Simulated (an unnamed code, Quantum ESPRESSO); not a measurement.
# Conductance against width: vacuum gaps between two Mo(110) faces, part 5 of 6

How fast does transmission decay with width? The series: vacuum gaps between two Mo(110) faces.

Quantum ESPRESSO 7.5; plane-wave DFT, PBE, PseudoDojo norm-conserving pseudopotentials; cross-check by the unnamed code with PAW datasets.

So far. Step 12 (The open system, 6 Å): T goes from 0.186 to 0.114, a factor of 1.6. Step 13 (Cross-check with the unnamed code, 6 Å): the unnamed code finds T = 0.114 against pwcond's 0.114.

**14. Self-consistent run, 7 Å**

Level of this step: plane-wave DFT, PBE, PseudoDojo norm-conserving pseudopotentials (Quantum ESPRESSO 7.5).

The input, j4.scf.in:

```
&control
  prefix = 'j4.scf'
  outdir = './out'
  pseudo_dir = './pseudo'
  calculation = 'scf'
  tprnfor = .true.
/
&system
  ibrav = 0
  nat = 16
  ntyp = 1
  ecutwfc = 72
  ecutrho = 288
  occupations = 'smearing'
  smearing = 'mv'
  degauss = 0.01
/
&electrons
  conv_thr = 1e-07
  mixing_beta = 0.25
  electron_maxstep = 120
  mixing_mode = 'local-TF'
/
ATOMIC_SPECIES
  Mo  95.9500  Mo.dojo-sr-pbe-0.4.1-standard.upf
CELL_PARAMETERS angstrom
  3.16000000000000 0.00000000000000 0.00000000000000
  1.58000000000000 2.23445742854949 0.00000000000000
  0.00000000000000 0.00000000000000 40.51686142824235
ATOMIC_POSITIONS crystal
  Mo  0.000000000000 0.000000000000 0.000000000000
  Mo  0.500000000000 0.000000000000 0.055148828162
  Mo  0.000000000000 0.000000000000 0.110297656323
  Mo  0.500000000000 0.000000000000 0.165446484485
  Mo  0.000000000000 0.000000000000 0.220595312646
  Mo  0.500000000000 0.000000000000 0.275744140808
  Mo  0.000000000000 0.000000000000 0.330892968969
  Mo  0.500000000000 0.000000000000 0.386041797131
  Mo  0.000000000000 0.000000000000 0.558809374708
  Mo  0.500000000000 0.000000000000 0.613958202869
  Mo  0.000000000000 0.000000000000 0.669107031031
  Mo  0.500000000000 0.000000000000 0.724255859192
  Mo  0.000000000000 0.000000000000 0.779404687354
  Mo  0.500000000000 0.000000000000 0.834553515515
  Mo  0.000000000000 0.000000000000 0.889702343677
  Mo  0.500000000000 0.000000000000 0.944851171838
K_POINTS automatic
  9 11 1 0 0 0
```

Started as:

```
$ OMP_NUM_THREADS=1 mpirun -n 8 pw.x -nk 4 -in j4.scf.in > j4.scf.out
```

Numbers of over 12 decimals in the logs are rounded to 6 here.

Log:

```text
[banner, memory and clock lines left out]
Program PWSCF v.7.5 starts
[...]
Message from routine setup:
[...]
number of electrons       =       224.00
     number of Kohn-Sham states=          134
     kinetic-energy cutoff     =      72.0000  Ry
     charge density cutoff     =     288.0000  Ry
[...]
number of k points=    50  Marzari-Vanderbilt smearing, width (Ry)=  0.0100
[...]
Dense  grid:   159039 G-vectors     FFT dimensions: (  36,  27, 432)
[...]
Starting wfcs are  160 randomized atomic wfcs
[...]
estimated scf accuracy    <       9.90272284 Ry
[...]
estimated scf accuracy    <       3.78529967 Ry
[...]
estimated scf accuracy    <       0.71660271 Ry
[...]
estimated scf accuracy    <       0.37974052 Ry
[...]
estimated scf accuracy    <       0.17489474 Ry
[...]
estimated scf accuracy    <       0.09787285 Ry
[...]
estimated scf accuracy    <       0.00307109 Ry
[...]
estimated scf accuracy    <       0.00197666 Ry
[...]
estimated scf accuracy    <       0.00281157 Ry
[...]
estimated scf accuracy    <       0.00204547 Ry
[...]
estimated scf accuracy    <       0.00011150 Ry
[...]
estimated scf accuracy    <       0.00002393 Ry
[...]
estimated scf accuracy    <       0.00001226 Ry
[...]
estimated scf accuracy    <       0.00000123 Ry
[...]
estimated scf accuracy    <       0.00000016 Ry
[...]
the Fermi energy is    18.1348 ev
!    total energy              =   -2248.70991794 Ry
     estimated scf accuracy    <       0.00000004 Ry
     smearing contrib. (-TS)   =      -0.00012662 Ry
     internal energy E=F+TS    =   -2248.70979132 Ry
[...]
one-electron contribution =   -4791.28522759 Ry
     hartree contribution      =    2510.37503130 Ry
     xc contribution           =    -329.62604096 Ry
     ewald contribution        =     361.82644593 Ry
     convergence has been achieved in  16 iterations
[...]
Total force =     0.050789     Total SCF correction =     0.001269
[...]
```

This step gave:

```
free energy  : -30595.2571 eV
Fermi energy : 18.13 eV
```

**15. The open system, 7 Å**

The input, j4.cond.in:

```
&inputcond
  outdir = './out'
  prefixt = 'j4.scf'
  tran_file = 'j4.cond.dat'
  bdl = 1.4142135633
  bds = 12.8217915918
  ikind = 1
  ewind = 4.0
  epsproj = 1e-05
  nz1 = 7
  energy0 = 0.4
  denergy = -0.4
/
73
  0.00000000 0.00000000 0.00390625
  0.00000000 0.06250000 0.00781250
  0.00000000 0.12500000 0.00781250
  0.00000000 0.18750000 0.00781250
  0.00000000 0.25000000 0.00781250
  0.00000000 0.31250000 0.00781250
  0.00000000 0.37500000 0.00781250
  0.00000000 0.43750000 0.00781250
  0.00000000 0.50000000 0.00390625
  0.06250000 0.00000000 0.01562500
  0.06250000 0.12500000 0.01562500
  0.06250000 0.18750000 0.01562500
  0.06250000 0.25000000 0.01562500
  0.06250000 0.31250000 0.01562500
  0.06250000 0.37500000 0.01562500
  0.06250000 0.43750000 0.01562500
  0.06250000 0.50000000 0.01562500
  0.12500000 0.00000000 0.01562500
  0.12500000 0.06250000 0.00781250
  0.12500000 0.18750000 0.01562500
  0.12500000 0.25000000 0.01562500
  0.12500000 0.31250000 0.01562500
  0.12500000 0.37500000 0.01562500
  0.12500000 0.43750000 0.01562500
  0.12500000 0.50000000 0.01562500
  0.12500000 0.56250000 0.00781250
  0.18750000 0.00000000 0.01562500
  0.18750000 0.06250000 0.01562500
  0.18750000 0.25000000 0.01562500
  0.18750000 0.31250000 0.01562500
  0.18750000 0.37500000 0.01562500
  0.18750000 0.43750000 0.01562500
  0.18750000 0.50000000 0.01562500
  0.18750000 0.56250000 0.01562500
  0.25000000 0.00000000 0.01562500
  0.25000000 0.06250000 0.01562500
  0.25000000 0.12500000 0.00781250
  0.25000000 0.31250000 0.01562500
  0.25000000 0.37500000 0.01562500
  0.25000000 0.43750000 0.01562500
  0.25000000 0.50000000 0.01562500
  0.25000000 0.56250000 0.01562500
  0.25000000 0.62500000 0.00781250
  0.31250000 0.00000000 0.01562500
  0.31250000 0.06250000 0.01562500
  0.31250000 0.12500000 0.01562500
  0.31250000 0.37500000 0.01562500
  0.31250000 0.43750000 0.01562500
  0.31250000 0.50000000 0.01562500
  0.31250000 0.56250000 0.01562500
  0.31250000 0.62500000 0.01562500
  0.37500000 0.00000000 0.01562500
  0.37500000 0.06250000 0.01562500
  0.37500000 0.12500000 0.01562500
  0.37500000 0.18750000 0.00781250
  0.37500000 0.43750000 0.01562500
  0.37500000 0.50000000 0.01562500
  0.37500000 0.56250000 0.01562500
  0.37500000 0.62500000 0.01562500
  0.37500000 0.68750000 0.00781250
  0.43750000 0.00000000 0.01562500
  0.43750000 0.06250000 0.01562500
  0.43750000 0.12500000 0.01562500
  0.43750000 0.18750000 0.01562500
  0.43750000 0.50000000 0.01562500
  0.43750000 0.56250000 0.01562500
  0.43750000 0.62500000 0.01562500
  0.43750000 0.68750000 0.01562500
  0.50000000 0.00000000 0.00781250
  0.50000000 0.06250000 0.01562500
  0.50000000 0.12500000 0.01562500
  0.50000000 0.18750000 0.01562500
  0.50000000 0.25000000 0.00781250
3
```

Started as:

```
$ OMP_NUM_THREADS=1 mpirun -n 8 pwcond.x -in j4.cond.in > j4.cond.out
```

Log:

```text
[banner, memory and clock lines left out]
Program PWCOND v.7.5 starts
[citation notice left out]

[...]
./out/j4.scf.save/

     IMPORTANT: XC functional enforced from input :
     Exchange-correlation= PBE
                           (   1   4   3   4   0   0   0)
     Any further DFT definition will be discarded
     Please, verify this is what you really want

     Reading collected, re-writing distributed wavefunctions

===== INPUT FILE containing all the regions =====

     GEOMETRY:

     lattice parameter (alat)  =       5.9715  a.u.
[...]
---  E-Ef =   -0.4000000  k =    0.5000000   0.2500000
---  ie =          3  ik =         73
 Nchannels of the left tip =            1
 Right moving states:
   k1(2pi/a)   k2(2pi/a)   E-Ef (eV)
   0.1200561   0.0000000  -0.4000000
 Left moving states:
   k1(2pi/a)   k2(2pi/a)   E-Ef (eV)
  -0.1200561   0.0000000  -0.4000000

 to transmit
 Band j to band i transmissions and reflections:
    j         i     |T_ij|^2    |R_ij|^2

    1 -->     1     0.00000     1.00000
   Total T_j, R_j =    0.00000  1.00000

E-Ef(ev), T(x2 spins) =   -0.4000000   0.0000005
   T_tot     0.40000      0.51490E-01
   T_tot     0.00000      0.10122E+00
   T_tot    -0.40000      0.13486E-01

[...]
```

This step gave:

```
transmission at the Fermi level, one spin : 0.05061
conductance                               : 0.05061 G₀
```

Per spin; mean over the k mesh across the current. Transmission, zone mean against energy, zero at the Fermi level:

```tsv
energy (eV)	transmission, zone mean
-0.400	0.00674
0.000	0.0506
0.400	0.0257
```

The run is unpolarised; a magnetic state was not tried, may lie lower and would change T.

T goes from 0.114 to 0.0506, a factor of 2.2.

**16. Cross-check with the unnamed code, 7 Å**

Level of this step: plane-wave DFT, PBE, unnamed-code PAW (unnamed code).

The input, input.yaml:

```yaml
crystal:
  lattice:
    - [3.16, 0.0, 0.0]
    - [1.58, 2.2344574285, 0.0]
    - [0.0, 0.0, 40.5168614282]
  atoms:
    - { symbol: Mo, position: [0.0, 0.0, 0.0] }
    - { symbol: Mo, position: [0.5, 0.0, 0.0551488282] }
    - { symbol: Mo, position: [0.0, 0.0, 0.1102976563] }
    - { symbol: Mo, position: [0.5, 0.0, 0.1654464845] }
    - { symbol: Mo, position: [0.0, 0.0, 0.2205953126] }
    - { symbol: Mo, position: [0.5, 0.0, 0.2757441408] }
    - { symbol: Mo, position: [0.0, 0.0, 0.330892969] }
    - { symbol: Mo, position: [0.5, 0.0, 0.3860417971] }
    - { symbol: Mo, position: [0.0, 0.0, 0.5588093747] }
    - { symbol: Mo, position: [0.5, 0.0, 0.6139582029] }
    - { symbol: Mo, position: [0.0, 0.0, 0.669107031] }
    - { symbol: Mo, position: [0.5, 0.0, 0.7242558592] }
    - { symbol: Mo, position: [0.0, 0.0, 0.7794046874] }
    - { symbol: Mo, position: [0.5, 0.0, 0.8345535155] }
    - { symbol: Mo, position: [0.0, 0.0, 0.8897023437] }
    - { symbol: Mo, position: [0.5, 0.0, 0.9448511718] }
kpoints:
  mp_grid: { grid: [9, 11, 1] }
hamiltonian:
  xc: pbe
scf:
  occupations: { method: fermi_dirac, width: 0.1 }
  convergence: { dr2_threshold: 1.0e-08 }
output:
  transmission: { leads: [[0, 2]], e_range: [-0.4, 0.4], de: 0.4, kmesh: [16, 16] }
  write_potential: true
  write_density: true
  volumetric_format: npy
```

Started as:

```
$ dft run input.yaml --threads 8 --pin off --max-ram 16384MiB --backend cpu --events-out ev --progress --plain --runs-dir out
```

Log:

```text
[...]
Crystal: 16 atoms, lattice volume = 286.085 Å³
Basis set: ecut = 420 eV, 5677 PW (Γ)
Bands: 135, of which v1, the nominal top of the filled ones, is band 112 counted from 1 (111 counted from 0)
Symmetry: 4 space group operations
k-points: 50 of 99
[...]
k-point 49: bands = [... 108 lower, 18.2684, 18.3221, 18.6155, 18.6419, 18.7008, 18.7193, 18.7575, 18.8136, ... 42 higher]
--- Transmission ---
  basis      : 63 plane waves across, 71 finite elements along
  points     : 130, standing for a mesh of 16 x 16
[...]
channels       : 1.078125e0 a spin
[...]
slowest decay  : 0.0864 /Å at (0.5000, 0.3750)
  junction   : crystal 0 to crystal 0, -0.42 to 35.63 Å
    transmission   : 5.353118e-2 a spin
[...]
[key lines of the parts left out:]
SCF converged after 9 iterations
Free energy (F): -79293.936599 eV
Fermi energy:    17.905075 eV
```

The job ended after 95 s (8 threads; peak memory 2.8 GiB; 10 min of CPU time).

Numbers from this step:

* free energy: -79293.9366 eV
* energy at zero smearing: -79293.7348 eV
* smearing term TS: 0.4037 eV
* Fermi energy: 17.91 eV
* transmission at the Fermi level, one spin: 0.05353
* step of the lead's Hamiltonian over a period: 2.7 meV

Per spin; mean over the k mesh across the current. Transmission, zone mean against energy, zero at the Fermi level:

```tsv
energy (eV)	transmission, zone mean
-0.400	0.00684
0.000	0.0535
0.400	0.0279
```

The unnamed code finds T = 0.0535 against pwcond's 0.0506.

**17. Ground state, 8 Å**

Level of this step: plane-wave DFT, PBE, PseudoDojo norm-conserving pseudopotentials (Quantum ESPRESSO 7.5).

The input, j5.scf.in:

```
&control
  prefix = 'j5.scf'
  outdir = './out'
  pseudo_dir = './pseudo'
  calculation = 'scf'
  tprnfor = .true.
/
&system
  ibrav = 0
  nat = 16
  ntyp = 1
  ecutwfc = 72
  ecutrho = 288
  occupations = 'smearing'
  smearing = 'mv'
  degauss = 0.01
/
&electrons
  conv_thr = 1e-07
  mixing_beta = 0.25
  electron_maxstep = 120
  mixing_mode = 'local-TF'
/
ATOMIC_SPECIES
  Mo  95.9500  Mo.dojo-sr-pbe-0.4.1-standard.upf
CELL_PARAMETERS angstrom
  3.16000000000000 0.00000000000000 0.00000000000000
  1.58000000000000 2.23445742854949 0.00000000000000
  0.00000000000000 0.00000000000000 41.51686142824235
ATOMIC_POSITIONS crystal
  Mo  0.000000000000 0.000000000000 0.000000000000
  Mo  0.500000000000 0.000000000000 0.053820480443
  Mo  0.000000000000 0.000000000000 0.107640960886
  Mo  0.500000000000 0.000000000000 0.161461441329
  Mo  0.000000000000 0.000000000000 0.215281921772
  Mo  0.500000000000 0.000000000000 0.269102402215
  Mo  0.000000000000 0.000000000000 0.322922882657
  Mo  0.500000000000 0.000000000000 0.376743363100
  Mo  0.000000000000 0.000000000000 0.569436156457
  Mo  0.500000000000 0.000000000000 0.623256636900
  Mo  0.000000000000 0.000000000000 0.677077117343
  Mo  0.500000000000 0.000000000000 0.730897597785
  Mo  0.000000000000 0.000000000000 0.784718078228
  Mo  0.500000000000 0.000000000000 0.838538558671
  Mo  0.000000000000 0.000000000000 0.892359039114
  Mo  0.500000000000 0.000000000000 0.946179519557
K_POINTS automatic
  9 11 1 0 0 0
```

Started as:

```
$ OMP_NUM_THREADS=1 mpirun -n 8 pw.x -nk 4 -in j5.scf.in > j5.scf.out
```

Log:

```text
[banner, memory and clock lines left out]
Program PWSCF v.7.5 starts
[...]
Message from routine setup:
[...]
number of electrons       =       224.00
     number of Kohn-Sham states=          134
     kinetic-energy cutoff     =      72.0000  Ry
     charge density cutoff     =     288.0000  Ry
[...]
number of k points=    50  Marzari-Vanderbilt smearing, width (Ry)=  0.0100
[...]
Dense  grid:   162953 G-vectors     FFT dimensions: (  36,  27, 432)
[...]
Starting wfcs are  160 randomized atomic wfcs
[...]
estimated scf accuracy    <       9.91150874 Ry
[...]
estimated scf accuracy    <       3.80056150 Ry
[...]
estimated scf accuracy    <       0.73240254 Ry
[...]
estimated scf accuracy    <       0.39472028 Ry
[...]
estimated scf accuracy    <       0.10619245 Ry
[...]
estimated scf accuracy    <       0.08858150 Ry
[...]
estimated scf accuracy    <       0.00460120 Ry
[...]
estimated scf accuracy    <       0.00579611 Ry
[...]
estimated scf accuracy    <       0.01146111 Ry
[...]
estimated scf accuracy    <       0.00078416 Ry
[...]
estimated scf accuracy    <       0.00011430 Ry
[...]
estimated scf accuracy    <       0.00002111 Ry
[...]
estimated scf accuracy    <       0.00000324 Ry
[...]
estimated scf accuracy    <       0.00000081 Ry
[...]
estimated scf accuracy    <       0.00000036 Ry
[...]
estimated scf accuracy    <       0.00000030 Ry
[...]
the Fermi energy is    17.5862 ev
!    total energy              =   -2248.70972545 Ry
     estimated scf accuracy    <          9.3E-09 Ry
     smearing contrib. (-TS)   =      -0.00011608 Ry
     internal energy E=F+TS    =   -2248.70960936 Ry
[...]
one-electron contribution =   -6697.07034068 Ry
     hartree contribution      =    3458.75369191 Ry
     xc contribution           =    -329.62645514 Ry
     ewald contribution        =    1319.23349455 Ry
     convergence has been achieved in  17 iterations
[...]
Total force =     0.050916     Total SCF correction =     0.000783
[...]
```

This step gave:

```
free energy  : -30595.2544 eV
Fermi energy : 17.59 eV
```

**18. Transmission with pwcond.x, 8 Å**

j5.cond.in, as its differences from the input of step 15:

```diff
@@ -2,6 +2,6 @@
   outdir = './out'
-  prefixt = 'j4.scf'
-  tran_file = 'j4.cond.dat'
+  prefixt = 'j5.scf'
+  tran_file = 'j5.cond.dat'
   bdl = 1.4142135633
-  bds = 12.8217915918
+  bds = 13.1382472880
   ikind = 1
```

Started as:

```
$ OMP_NUM_THREADS=1 mpirun -n 8 pwcond.x -in j5.cond.in > j5.cond.out
```

Log:

```text
[banner, memory and clock lines left out]
Program PWCOND v.7.5 starts
[citation notice left out]

[...]
./out/j5.scf.save/

     IMPORTANT: XC functional enforced from input :
     Exchange-correlation= PBE
                           (   1   4   3   4   0   0   0)
     Any further DFT definition will be discarded
     Please, verify this is what you really want

     Reading collected, re-writing distributed wavefunctions

===== INPUT FILE containing all the regions =====

     GEOMETRY:

     lattice parameter (alat)  =       5.9715  a.u.
[...]
---  E-Ef =   -0.4000000  k =    0.5000000   0.2500000
---  ie =          3  ik =         73
 Nchannels of the left tip =            1
 Right moving states:
   k1(2pi/a)   k2(2pi/a)   E-Ef (eV)
   0.1192607   0.0000000  -0.4000000
 Left moving states:
   k1(2pi/a)   k2(2pi/a)   E-Ef (eV)
  -0.1192607   0.0000000  -0.4000000

 to transmit
 Band j to band i transmissions and reflections:
    j         i     |T_ij|^2    |R_ij|^2

    1 -->     1     0.00000     1.00000
   Total T_j, R_j =    0.00000  1.00000

E-Ef(ev), T(x2 spins) =   -0.4000000   0.0000000
   T_tot     0.40000      0.10495E-01
   T_tot     0.00000      0.16400E-01
   T_tot    -0.40000      0.16464E-02

[...]
```

Numbers from this step:

* transmission at the Fermi level, one spin: 0.008200
* conductance: 0.008200 G₀

Per spin; mean over the k mesh across the current. The transmission, zone mean by energy, zero at the Fermi level:

```tsv
energy (eV)	transmission, zone mean
-0.400	8.2e-4
0.000	0.00820
0.400	0.00525
```

The run is unpolarised; a magnetic state was not tried, may lie lower and would change T.

T goes from 0.0506 to 0.00820, a factor of 6.2.

**19. Cross-check with the unnamed code, 8 Å**

Level of this step: plane-wave DFT, PBE, unnamed-code PAW (unnamed code).

The input, input.yaml:

```yaml
crystal:
  lattice:
    - [3.16, 0.0, 0.0]
    - [1.58, 2.2344574285, 0.0]
    - [0.0, 0.0, 41.5168614282]
  atoms:
    - { symbol: Mo, position: [0.0, 0.0, 0.0] }
    - { symbol: Mo, position: [0.5, 0.0, 0.0538204804] }
    - { symbol: Mo, position: [0.0, 0.0, 0.1076409609] }
    - { symbol: Mo, position: [0.5, 0.0, 0.1614614413] }
    - { symbol: Mo, position: [0.0, 0.0, 0.2152819218] }
    - { symbol: Mo, position: [0.5, 0.0, 0.2691024022] }
    - { symbol: Mo, position: [0.0, 0.0, 0.3229228827] }
    - { symbol: Mo, position: [0.5, 0.0, 0.3767433631] }
    - { symbol: Mo, position: [0.0, 0.0, 0.5694361565] }
    - { symbol: Mo, position: [0.5, 0.0, 0.6232566369] }
    - { symbol: Mo, position: [0.0, 0.0, 0.6770771173] }
    - { symbol: Mo, position: [0.5, 0.0, 0.7308975978] }
    - { symbol: Mo, position: [0.0, 0.0, 0.7847180782] }
    - { symbol: Mo, position: [0.5, 0.0, 0.8385385587] }
    - { symbol: Mo, position: [0.0, 0.0, 0.8923590391] }
    - { symbol: Mo, position: [0.5, 0.0, 0.9461795196] }
kpoints:
  mp_grid: { grid: [9, 11, 1] }
hamiltonian:
  xc: pbe
scf:
  occupations: { method: fermi_dirac, width: 0.1 }
  convergence: { dr2_threshold: 1.0e-08 }
output:
  transmission: { leads: [[0, 2]], e_range: [-0.4, 0.4], de: 0.4, kmesh: [16, 16] }
  write_potential: true
  write_density: true
  volumetric_format: npy
  elf: true
```

Started as:

```
$ dft run input.yaml --threads 8 --pin off --max-ram 16384MiB --backend cpu --events-out ev --progress --plain --runs-dir out
```

Log:

```text
[...]
Crystal: 16 atoms, lattice volume = 293.146 Å³
Basis set: ecut = 420 eV, 5825 PW (Γ)
Bands: 135, of which v1, the nominal top of the filled ones, is band 112 counted from 1 (111 counted from 0)
Symmetry: 4 space group operations
k-points: 50 of 99
[...]
k-point 49: bands = [... 108 lower, 17.7251, 17.7790, 18.0736, 18.0986, 18.1579, 18.1764, 18.2150, 18.2705, ... 42 higher]
--- Transmission ---
  basis      : 63 plane waves across, 71 finite elements along
  points     : 130, standing for a mesh of 16 x 16
[...]
channels       : 1.078125e0 a spin
[...]
slowest decay  : 0.0863 /Å at (0.5000, 0.3750)
  junction   : crystal 0 to crystal 0, 0.42 to 37.47 Å
    transmission   : 8.896074e-3 a spin
[...]
[key lines of the parts left out:]
SCF converged after 9 iterations
Free energy (F): -79293.934222 eV
Fermi energy:    17.362223 eV
```

Wall time 1.8 min (8 threads); peak memory 3.5 GiB.

Read from the output:

* free energy: -79293.9342 eV
* energy at zero smearing: -79293.7322 eV
* smearing term TS: 0.4040 eV
* Fermi energy: 17.36 eV
* transmission at the Fermi level, one spin: 0.008896
* step of the lead's Hamiltonian over a period: 0.6 meV

Per spin; mean over the k mesh across the current. Table of transmission, zone mean by energy, zero at the Fermi level:

```tsv
energy (eV)	transmission, zone mean
-0.400	8.4e-4
0.000	0.00890
0.400	0.00497
```

The unnamed code finds T = 0.00890 against pwcond's 0.00820.

(Continued in part 6 of 6.)

[Logs are printed without paths, hosts, clocks, repeated set-up lines and the standing remarks that a program may print on its own settings, such as how far it seeks lower states.]

[Hosts, paths, dates, database ids (printed as entryN), source tags and the programs' standing remarks are cut or masked in the printed files.]

[Maps of the electrostatic potential energy from the unnamed code leave out the sawtooth potential of an applied field or a dipole correction, so their vacuum need not be flat; planar profiles and work functions include it.]
